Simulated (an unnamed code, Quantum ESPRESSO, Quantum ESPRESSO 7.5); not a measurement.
## Be(0001), 4 layers, one monolayer of Co on top sites: vacuum level and surface dipole

Aim: the work function of each face of Be(0001), 4 layers, one monolayer of Co on top sites, and how it moves with functional, pseudopotentials and boundary condition.

Main program and level: Quantum ESPRESSO 7.5; plane-wave DFT, PBE, GBRV ultrasoft pseudopotentials (geometry and cross-check by the unnamed code with PAW datasets; geometry under PBE).

### Step 1. Starting point

The cell holds 5 atoms: 4 Be and 1 Co. Cell: a = 2.290 Å, b = 2.290 Å, c = 24.383 Å, α = 90.0°, β = 90.0°, γ = 60.0°. It derives from Be. Vacuum lies along c.

This run has no spin polarisation, although Co can carry a moment. A spin-polarised state was not tried and may lie lower.

### Step 2. Geometry from the unnamed code

A relaxation in the unnamed code fixes the structure of this slab for the runs on it.

input.yaml

```yaml
crystal:
  lattice:
    - [2.29, 0.0, 0.0]
    - [1.145, 1.9831981747, 0.0]
    - [0.0, 0.0, 24.382645]
  atoms:
    - { symbol: Be, position: [0.6666666667, 0.6666666667, 0.3404060552] }
    - { symbol: Be, position: [0.0, 0.0, 0.4139917962] }
    - { symbol: Be, position: [0.6666666667, 0.6666666667, 0.4875775372] }
    - { symbol: Be, position: [0.0, 0.0, 0.5611632782] }
    - { symbol: Co, position: [0.0, 0.0, 0.6522116448] }
kpoints:
  mp_grid: { grid: [12, 12, 1] }
hamiltonian:
  xc: pbe
scf:
  occupations: { method: fermi_dirac, width: 0.1 }
  convergence: { dr2_threshold: 1.0e-08 }
efield:
  axis: 3
  dipole_correction: true
  ramp_position: 0.97
  ramp_width: 0.04
relax:
  f_tol: 0.01
  constraints: [{ sites: [0, 1] }]
output:
  write_potential: true
  write_density: true
  volumetric_format: npy
```

On the command line:

```
$ dft run input.yaml --threads 2 --pin off --max-ram 4096MiB --backend cpu --events-out ev --progress --plain --runs-dir out
```

Numbers of over 12 decimals in the logs are rounded to 6 here.

The log of the run:

```text
Engine: dft, aarch64-unknown-linux-gnu
Pseudopotentials: kind: paw
Pseudopotential: Be, paw, valence charge 2, recommended cutoff 420 eV (normal), Be.paw
Pseudopotential: Co, paw, valence charge 17, recommended cutoff 420 eV (normal), Co.paw
Functional definition: PBE
  parameter kappa = 0.804
  parameter beta = 0.066725
  exchange = pbe_x(kappa = kappa, mu = beta*pi^2/3)
  correlation = pbe_c(beta = beta)
Crystal: 5 atoms, lattice volume = 110.734 Å³
Basis set: ecut = 420 eV, 2145 PW (Γ), exchange–correlation on 32×32×360 points (8 copies of the dense FFT grid, shifted against one another)
Bands: 18, of which v1, the nominal top of the filled ones, is band 13 counted from 1 (12 counted from 0)
Symmetry: 6 space group operations
Space group: P3m1 (ITA 156), of the structure as read, at distance tolerance 4.8e-5 Å
k-points: 19 of 144 (time reversal used)
Non-local potential: Be, projectors of the file, l = 0: 2, l = 1: 2, l = 2: 1
Non-local potential: Co, projectors of the file, l = 0: 3, l = 1: 2, l = 2: 3, l = 3: 1
PAW form: soft (Blöchl's): semilocal exchange-correlation on the pseudo side does not see the compensation charge
PAW one-centre angular grid: Be, 110 points (default); XC on 64 Gauss nodes
PAW one-centre angular grid: Co, 590 points (default); XC on 64 Gauss nodes
Initial density: superposition of atomic densities (neutral atoms: chi_scale 0, normalization atom), corrected by the library's trained network
Initial wavefunctions: pseudopotential atomic-orbital guess
Functional: x = pbe(κ = 0.804, μ = 0.219515), c = pbe(β = 0.066725)
SCF iter   1: F=—  HF=-5495.453223 eV  |F-HF|=—  |Δ(HF+E_count)|=         —  Δρ=5.98e-3  dr2=6.34e-2  ethr=1.77e-3  p=-0.000 e·Å  D=-5.46e-4 V/Å  ΔV_dip=0.01 eV  dr2_dipole=1.41e-2  V_vac-E_F(+/−)=5.36/5.35 eV  ⟨swp⟩=10.1  Hψ=2670  notcnv=0
efield: sawtooth ramp at fractional position 0.9700 (set: `efield.ramp_position`, or a place that a band, a saddle search or an elastic batch's reference lends), width 0.0400; the density the first Hamiltonian is built on has a dipole p = -0.000 e·Å; the dipole correction subtracts the counter field D = -5.46e-4 V/Å, which shifts the + side's vacuum level by +0.01 eV against the − side's; the planar-averaged density in the ramp window peaks in size at 2.0e-5 e/Å³
preconditioner: auto → LDOS  [metal: Δε(μ)=0.066 eV  Ē_g=6.509 eV  σ=0.100 eV  W_gap=0.16  n_scr=16 (ndim 8)  ℏωp=14.5 eV  f_vac=0.528  D(μ)=3.32/eV (n_scr^D=18)  β→1.0]
SCF iter   2: F=—  HF=-5495.454660 eV  |F-HF|=—  |Δ(HF+E_count)|=   1.44e-3  Δρ=4.98e-3  dr2=3.29e-2  ethr=2.54e-4  p=-0.011 e·Å  D=-1.72e-2 V/Å  ΔV_dip=0.42 eV  dr2_dipole=8.94e-3  V_vac-E_F(+/−)=5.69/5.27 eV  ⟨swp⟩=2.8  Hψ=749  notcnv=0
SCF iter   3: F=—  HF=-5495.450411 eV  |F-HF|=—  |Δ(HF+E_count)|=   4.25e-3  Δρ=2.92e-3  dr2=1.05e-2  ethr=1.32e-4  p=-0.000 e·Å  D=-2.79e-5 V/Å  ΔV_dip=0.00 eV  dr2_dipole=2.99e-4  V_vac-E_F(+/−)=5.27/5.27 eV  ⟨swp⟩=2.5  Hψ=588  notcnv=0
SCF iter   4: F=—  HF=-5495.448861 eV  |F-HF|=—  |Δ(HF+E_count)|=   1.55e-3  Δρ=2.95e-4  dr2=4.21e-4  ethr=4.20e-5  p=-0.004 e·Å  D=-5.82e-3 V/Å  ΔV_dip=0.14 eV  dr2_dipole=1.34e-5  V_vac-E_F(+/−)=5.42/5.27 eV  ⟨swp⟩=2.1  Hψ=479  notcnv=0
SCF iter   5: F=—  HF=-5495.448942 eV  |F-HF|=—  |Δ(HF+E_count)|=   8.14e-5  Δρ=1.95e-4  dr2=9.81e-5  ethr=1.68e-6  p=-0.004 e·Å  D=-6.09e-3 V/Å  ΔV_dip=0.15 eV  dr2_dipole=3.84e-5  V_vac-E_F(+/−)=5.42/5.27 eV  ⟨swp⟩=1.9  Hψ=505  notcnv=0
SCF iter   6: F=—  HF=-5495.448963 eV  |F-HF|=—  |Δ(HF+E_count)|=   2.11e-5  Δρ=4.81e-5  dr2=8.73e-6  ethr=3.92e-7  p=-0.004 e·Å  D=-5.97e-3 V/Å  ΔV_dip=0.15 eV  dr2_dipole=8.26e-7  V_vac-E_F(+/−)=5.42/5.27 eV  ⟨swp⟩=1.5  Hψ=418  notcnv=0
SCF iter   7: F=—  HF=-5495.448961 eV  |F-HF|=—  |Δ(HF+E_count)|=   2.84e-6  Δρ=5.63e-5  dr2=3.25e-6  ethr=3.49e-8  p=-0.004 e·Å  D=-5.98e-3 V/Å  ΔV_dip=0.15 eV  dr2_dipole=6.44e-7  V_vac-E_F(+/−)=5.42/5.28 eV  ⟨swp⟩=1.9  Hψ=512  notcnv=0
SCF iter   8: F=—  HF=-5495.448962 eV  |F-HF|=—  |Δ(HF+E_count)|=   1.23e-6  Δρ=8.36e-6  dr2=3.58e-7  ethr=1.30e-8  p=-0.004 e·Å  D=-5.97e-3 V/Å  ΔV_dip=0.15 eV  dr2_dipole=1.10e-7  V_vac-E_F(+/−)=5.42/5.28 eV  ⟨swp⟩=1.5  Hψ=389  notcnv=0
SCF iter   9: F=—  HF=-5495.448962 eV  |F-HF|=—  |Δ(HF+E_count)|=   8.47e-8  Δρ=1.95e-5  dr2=6.53e-7  ethr=1.43e-9  p=-0.004 e·Å  D=-5.97e-3 V/Å  ΔV_dip=0.15 eV  dr2_dipole=1.94e-7  V_vac-E_F(+/−)=5.42/5.28 eV  ⟨swp⟩=2.0  Hψ=461  notcnv=0
SCF iter  10: F=—  HF=-5495.448962 eV  |F-HF|=—  |Δ(HF+E_count)|=   2.76e-8  Δρ=4.89e-6  dr2=1.29e-8  ethr=1.43e-9  p=-0.004 e·Å  D=-5.97e-3 V/Å  ΔV_dip=0.15 eV  dr2_dipole=2.58e-11  V_vac-E_F(+/−)=5.42/5.28 eV  ⟨swp⟩=1.1  Hψ=356  notcnv=0
SCF iter  11: F=-5495.448962 eV  HF=-5495.448962 eV  |F-HF|=1.06e-8  |Δ(HF+E_count)|=   6.64e-9  Δρ=6.28e-7  dr2=5.10e-10  ethr=4.00e-11  p=-0.004 e·Å  D=-5.97e-3 V/Å  ΔV_dip=0.15 eV  dr2_dipole=1.23e-10  V_vac-E_F(+/−)=5.42/5.28 eV  ⟨swp⟩=10.0  Hψ=2295  notcnv=0
SCF 1 converged in 11 iterations: F = -5495.448962 eV  dr2 = 5.10e-10
  greatest PAW one-centre occupation: 1.000 electrons in one spin orbital (limit 2), on the Co atom at site 4 (counted from 0), in its partial waves of l = 1
relax step   1: F+E_penalty+E_count = -5495.44896182 eV  Δ(F+E_penalty+E_count) = +0.000e0 eV  max|allowed force component| = 5.788e-1 eV/Å  Δτ_max = 0.0000 Å  (11 SCF iters, accepted)
Initial density: handed on by an earlier stage of this run
Initial wavefunctions: those handed on with the density
iter 1 solved again at ethr=8.66e-4 eV; its pass at ethr=3.10e-3 eV (dr2=2.17e-1 eV) is discarded
SCF iter   1: F=—  HF=-5495.503435 eV  |F-HF|=—  |Δ(HF+E_count)|=         —  Δρ=1.04e-2  dr2=2.27e-1  ethr=8.66e-4  p=-0.004 e·Å  D=-5.98e-3 V/Å  ΔV_dip=0.15 eV  dr2_dipole=3.90e-2  V_vac-E_F(+/−)=5.41/5.27 eV  ⟨swp⟩=1.3  Hψ=2020  notcnv=0
efield: sawtooth ramp at fractional position 0.9700 (set: `efield.ramp_position`, or a place that a band, a saddle search or an elastic batch's reference lends), width 0.0400; the density the first Hamiltonian is built on has a dipole p = -0.004 e·Å; the dipole correction subtracts the counter field D = -5.98e-3 V/Å, which shifts the + side's vacuum level by +0.15 eV against the − side's; the planar-averaged density in the ramp window peaks in size at 1.4e-5 e/Å³
preconditioner: auto → LDOS  [metal: Δε(μ)=0.133 eV  Ē_g=6.614 eV  σ=0.100 eV  W_gap=0.32  n_scr=16 (ndim 8)  ℏωp=14.5 eV  f_vac=0.534  D(μ)=3.22/eV (n_scr^D=16)  β→1.0]
[...]
SCF iter   8: F=—  HF=-5495.492694 eV  |F-HF|=—  |Δ(HF+E_count)|=   2.72e-6  Δρ=3.35e-5  dr2=1.41e-6  ethr=4.49e-7  p=-0.003 e·Å  D=-5.14e-3 V/Å  ΔV_dip=0.13 eV  dr2_dipole=5.28e-8  V_vac-E_F(+/−)=5.39/5.26 eV  ⟨swp⟩=1.0  Hψ=342  notcnv=0
SCF iter   9: F=—  HF=-5495.492753 eV  |F-HF|=—  |Δ(HF+E_count)|=   5.86e-5  Δρ=3.40e-5  dr2=1.71e-6  ethr=5.65e-9  p=-0.003 e·Å  D=-5.12e-3 V/Å  ΔV_dip=0.12 eV  dr2_dipole=3.71e-7  V_vac-E_F(+/−)=5.38/5.26 eV  ⟨swp⟩=2.9  Hψ=617  notcnv=0
SCF iter  10: F=—  HF=-5495.492753 eV  |F-HF|=—  |Δ(HF+E_count)|=   5.50e-8  Δρ=3.04e-6  dr2=6.85e-8  ethr=5.65e-9  p=-0.003 e·Å  D=-5.13e-3 V/Å  ΔV_dip=0.13 eV  dr2_dipole=2.95e-8  V_vac-E_F(+/−)=5.38/5.26 eV  ⟨swp⟩=1.2  Hψ=363  notcnv=0
SCF iter  11: F=-5495.492753 eV  HF=-5495.492753 eV  |F-HF|=1.92e-9  |Δ(HF+E_count)|=   2.31e-8  Δρ=1.31e-6  dr2=2.49e-9  ethr=4.00e-11  p=-0.003 e·Å  D=-5.13e-3 V/Å  ΔV_dip=0.13 eV  dr2_dipole=6.01e-10  V_vac-E_F(+/−)=5.38/5.26 eV  ⟨swp⟩=9.0  Hψ=2455  notcnv=0
SCF 3 converged in 11 iterations: F = -5495.492753 eV  dr2 = 2.49e-9
relax step   3: F+E_penalty+E_count = -5495.49275278 eV  Δ(F+E_penalty+E_count) = -9.997e-3 eV  max|allowed force component| = 4.417e-2 eV/Å  Δτ_max = 0.0787 Å  (11 SCF iters, accepted)
[...]
relax step   4: F+E_penalty+E_count = -5495.49277767 eV  Δ(F+E_penalty+E_count) = -2.489e-5 eV  max|allowed force component| = 4.035e-2 eV/Å  Δτ_max = 0.0238 Å  (9 SCF iters, accepted)
SCF iter   1: F=—  HF=-5495.493447 eV  |F-HF|=—  |Δ(HF+E_count)|=         —  Δρ=1.88e-3  dr2=1.56e-2  ethr=4.71e-4  p=-0.003 e·Å  D=-5.02e-3 V/Å  ΔV_dip=0.12 eV  dr2_dipole=4.20e-3  V_vac-E_F(+/−)=5.38/5.26 eV  ⟨swp⟩=2.6  Hψ=875  notcnv=0
efield: sawtooth ramp at fractional position 0.9700 (set: `efield.ramp_position`, or a place that a band, a saddle search or an elastic batch's reference lends), width 0.0400; the density the first Hamiltonian is built on has a dipole p = -0.003 e·Å; the dipole correction subtracts the counter field D = -5.02e-3 V/Å, which shifts the + side's vacuum level by +0.12 eV against the − side's; the planar-averaged density in the ramp window peaks in size at 1.0e-5 e/Å³
preconditioner: auto → LDOS  [metal: Δε(μ)=0.079 eV  Ē_g=6.650 eV  σ=0.100 eV  W_gap=0.19  n_scr=16 (ndim 8)  ℏωp=14.5 eV  f_vac=0.537  D(μ)=3.28/eV (n_scr^D=16)  β→1.0]
SCF iter   2: F=—  HF=-5495.492852 eV  |F-HF|=—  |Δ(HF+E_count)|=   5.95e-4  Δρ=6.11e-4  dr2=8.85e-4  ethr=6.22e-5  p=-0.002 e·Å  D=-2.88e-3 V/Å  ΔV_dip=0.07 eV  dr2_dipole=1.99e-4  V_vac-E_F(+/−)=5.34/5.27 eV  ⟨swp⟩=1.8  Hψ=525  notcnv=0
SCF iter   3: F=—  HF=-5495.492909 eV  |F-HF|=—  |Δ(HF+E_count)|=   5.66e-5  Δρ=5.10e-4  dr2=6.76e-4  ethr=3.54e-6  p=-0.004 e·Å  D=-6.70e-3 V/Å  ΔV_dip=0.16 eV  dr2_dipole=1.40e-4  V_vac-E_F(+/−)=5.43/5.26 eV  ⟨swp⟩=3.4  Hψ=655  notcnv=0
SCF iter   4: F=—  HF=-5495.492906 eV  |F-HF|=—  |Δ(HF+E_count)|=   2.55e-6  Δρ=1.09e-4  dr2=1.27e-4  ethr=2.70e-6  p=-0.003 e·Å  D=-5.53e-3 V/Å  ΔV_dip=0.13 eV  dr2_dipole=3.62e-5  V_vac-E_F(+/−)=5.40/5.26 eV  ⟨swp⟩=1.9  Hψ=393  notcnv=0
SCF iter   5: F=—  HF=-5495.492918 eV  |F-HF|=—  |Δ(HF+E_count)|=   1.22e-5  Δρ=3.12e-5  dr2=6.08e-6  ethr=5.10e-7  p=-0.003 e·Å  D=-5.19e-3 V/Å  ΔV_dip=0.13 eV  dr2_dipole=1.76e-6  V_vac-E_F(+/−)=5.39/5.26 eV  ⟨swp⟩=1.8  Hψ=396  notcnv=0
SCF iter   6: F=—  HF=-5495.492970 eV  |F-HF|=—  |Δ(HF+E_count)|=   5.18e-5  Δρ=1.63e-5  dr2=2.38e-7  ethr=2.43e-8  p=-0.003 e·Å  D=-5.14e-3 V/Å  ΔV_dip=0.13 eV  dr2_dipole=1.61e-8  V_vac-E_F(+/−)=5.39/5.26 eV  ⟨swp⟩=2.1  Hψ=455  notcnv=0
SCF iter   7: F=—  HF=-5495.492971 eV  |F-HF|=—  |Δ(HF+E_count)|=   1.31e-6  Δρ=7.15e-6  dr2=4.65e-8  ethr=9.51e-10  p=-0.003 e·Å  D=-5.13e-3 V/Å  ΔV_dip=0.13 eV  dr2_dipole=6.41e-10  V_vac-E_F(+/−)=5.39/5.26 eV  ⟨swp⟩=2.6  Hψ=598  notcnv=0
SCF iter   8: F=—  HF=-5495.492971 eV  |F-HF|=—  |Δ(HF+E_count)|=   3.46e-8  Δρ=1.68e-6  dr2=2.23e-8  ethr=4.00e-11  p=-0.003 e·Å  D=-5.13e-3 V/Å  ΔV_dip=0.13 eV  dr2_dipole=7.98e-9  V_vac-E_F(+/−)=5.39/5.26 eV  ⟨swp⟩=10.6  Hψ=2359  notcnv=0
SCF iter   9: F=—  HF=-5495.492971 eV  |F-HF|=—  |Δ(HF+E_count)|=   4.03e-9  Δρ=1.20e-6  dr2=1.10e-8  ethr=8.93e-11  p=-0.003 e·Å  D=-5.13e-3 V/Å  ΔV_dip=0.13 eV  dr2_dipole=4.42e-9  V_vac-E_F(+/−)=5.39/5.26 eV  ⟨swp⟩=1.0  Hψ=342  notcnv=0
SCF iter  10: F=-5495.492971 eV  HF=-5495.492971 eV  |F-HF|=9.69e-10  |Δ(HF+E_count)|=   2.31e-9  Δρ=5.40e-7  dr2=7.58e-10  ethr=4.00e-11  p=-0.003 e·Å  D=-5.13e-3 V/Å  ΔV_dip=0.13 eV  dr2_dipole=2.78e-10  V_vac-E_F(+/−)=5.39/5.26 eV  ⟨swp⟩=8.2  Hψ=1904  notcnv=0
SCF 5 converged in 10 iterations: F = -5495.492971 eV  dr2 = 7.58e-10
relax step   5: F+E_penalty+E_count = -5495.49297138 eV  Δ(F+E_penalty+E_count) = -1.937e-4 eV  max|allowed force component| = 8.009e-4 eV/Å  Δτ_max = 0.0107 Å  (10 SCF iters, accepted)
NSCF: frozen V_eff on 19 k-points
the band table was solved once a step of the walk had ended and its energy, with any forces and stress, was formed, with the checks that follow a solve (2270 applications of the Hamiltonian). They found nothing against the state; the energy, forces and stress were not computed again (output.eigenvalues in the input reference)
SCF converged after 10 iterations
Free energy (F): -5495.492971 eV
Harris-Foulkes:  -5495.492971 eV  (|F-HF|=9.69e-10)
Internal energy: -5495.385528 eV  (E = F + TS)
E sigma→0 (E₀):  -5495.439250 eV
Entropy (-TS):   -0.107443 eV (-21.489 meV/atom)
Fermi energy:    0.786783 eV
Dipole field:    D = -0.005099 V/Å  (p = -0.003120 e·Å, saw-weighted, corrected)
Work function:   Φ+ = 5.3860 eV   Φ− = 5.2617 eV
Levels:          The Fermi level and band energies are counted from a zero that moves with the ramp; work functions are not
--- Per-component energies (eV) ---
  E_band       = -570.471567
  E_kinetic    = 537.701623
  E_local      = -28459.619888  (includes V_loc(G=0)·N_el)
  E_nonlocal   = 473.738564
  E_hartree    = 13831.382250
  E_xc         = -236.512692
  E_vxc        = -286.258865  (∫ρ·V_xc dr)
  E_paw        = -1755.622485  (= ΣΔE_a)
  E_vpaw       = -499.092135  (= ΣTr[D̂ρ^β])
  E_aug_tail   = 0.000079  (compensation charges beyond the density's cutoff)
  E_efield     = 0.000008  (sawtooth field / dipole correction)
  E_vefield    = 0.289035  (∫n·V_field dr)
  E_ewald      = 10113.547012
  E_smearing   = -0.107443  (= −TS)
  E_closure    = 0.000000  (closes the sum)
  Σ components = -5495.492971   (vs F -5495.492971, Δ=0.00e0)
--- Forces (eV/Å), atoms counted from 1 ---
  atom   1  Be    -0.00000000    -0.00000000    -0.08466867
  atom   2  Be     0.00000000     0.00000000     0.08671875
  atom   3  Be     0.00000000    -0.00000000    -0.00080088
  atom   4  Be     0.00000000     0.00000000    -0.00075392
  atom   5  Co     0.00000000     0.00000000    -0.00050549
  max |Σ_I F_I| component: 1.02e-5 eV/Å
--- Band table (eV; the first three rows and the last of 19) ---
  k-point 0: bands = [... 9 lower, -1.7282, -0.8857, -0.8857, -0.1268, 1.1158, 1.1158, 4.2845, 5.6059, ... 1 higher]
  k-point 1: bands = [... 9 lower, -1.5092, -1.0087, -0.7266, -0.2573, 1.0794, 1.2973, 4.4380, 5.8363, ... 1 higher]
  k-point 2: bands = [... 9 lower, -1.2573, -0.8735, -0.5511, -0.2780, 0.9808, 1.8102, 4.8569, 6.5144, ... 1 higher]
  k-point 18: bands = [... 9 lower, -0.0224, 0.0540, 0.2195, 1.1041, 1.3154, 1.4793, 3.4568, 6.1969, ... 1 higher]
--- Relaxed structure (5 steps of the walk, 5 accepted, 0 SCFs on fresh bases) ---
  F+E_penalty+E_count = -5495.49297138 eV   max|allowed force component| = 8.009e-4 eV/Å
  atoms:
    - { symbol: Be, position: [0.666667, 0.666667, 0.3404060552] }
    - { symbol: Be, position: [0, 0, 0.4139917962] }
    - { symbol: Be, position: [0.666667, 0.666667, 0.487025] }
    - { symbol: Be, position: [-1.8434870830167065e-18, 0, 0.559813] }
    - { symbol: Co, position: [-9.255731046655566e-18, 0, 0.645431] }
```

Run time: 13 s. Hardware: 2 threads of Arm Neoverse V1, shared host; peak memory 0.35 GiB.

Relaxation path:

```tsv
step	energy less that of the first step (eV)	largest force component (eV/Å)
1	0.0000	0.5788
2	-0.0338	0.3112
3	-0.0438	0.0442
4	-0.0438	0.0404
5	-0.0440	0.0008
```

Forces are held to the 6 operations that the run works with; a distortion that breaks them can't arise in this run.

The atoms that moved most (Å):

```tsv
atom	dx	dy	dz	length
Co5	0.000	0.000	-0.165	0.165
Be4	0.000	0.000	-0.033	0.033
Be3	0.000	0.000	-0.013	0.013
```

Final coordinates:

```xyz
5
Lattice="2.2900 0.0000 0.0000 1.1450 1.9832 0.0000 0.0000 0.0000 24.3826" Properties=species:S:1:pos:R:3
Be    2.2900    1.3221    8.3000
Be    0.0000    0.0000   10.0942
Be    2.2900    1.3221   11.8750
Be    0.0000    0.0000   13.6497
Co    0.0000    0.0000   15.7373
```

The relaxation lowers the energy by 9 meV an atom. Held were the atoms numbered 1 and 2; the forces quoted are those on the free ones.

Numbers from this step:

| Item | Value |
| --- | --- |
| free energy | -5495.4930 eV |
| energy at zero smearing | -5495.4392 eV |
| smearing term TS | 0.1074 eV |
| Fermi energy | 0.7868 eV |
| symmetry operations | 6 |
| work function of the upper face | 5.386 eV |
| work function of the lower face | 5.262 eV |
| dipole along the normal | -0.003120 e·Å |

(Part 1 of 5 ends here.)

[Logs are printed without paths, hosts, clocks, repeated set-up lines and the standing remarks that a program may print on its own settings, such as how far it seeks lower states.]

[Hosts, paths, dates, database ids (printed as entryN), source tags and the programs' standing remarks are cut or masked in the printed files.]

[Maps of the electrostatic potential energy from the unnamed code leave out the sawtooth potential of an applied field or a dipole correction, so their vacuum need not be flat; planar profiles and work functions include it.]
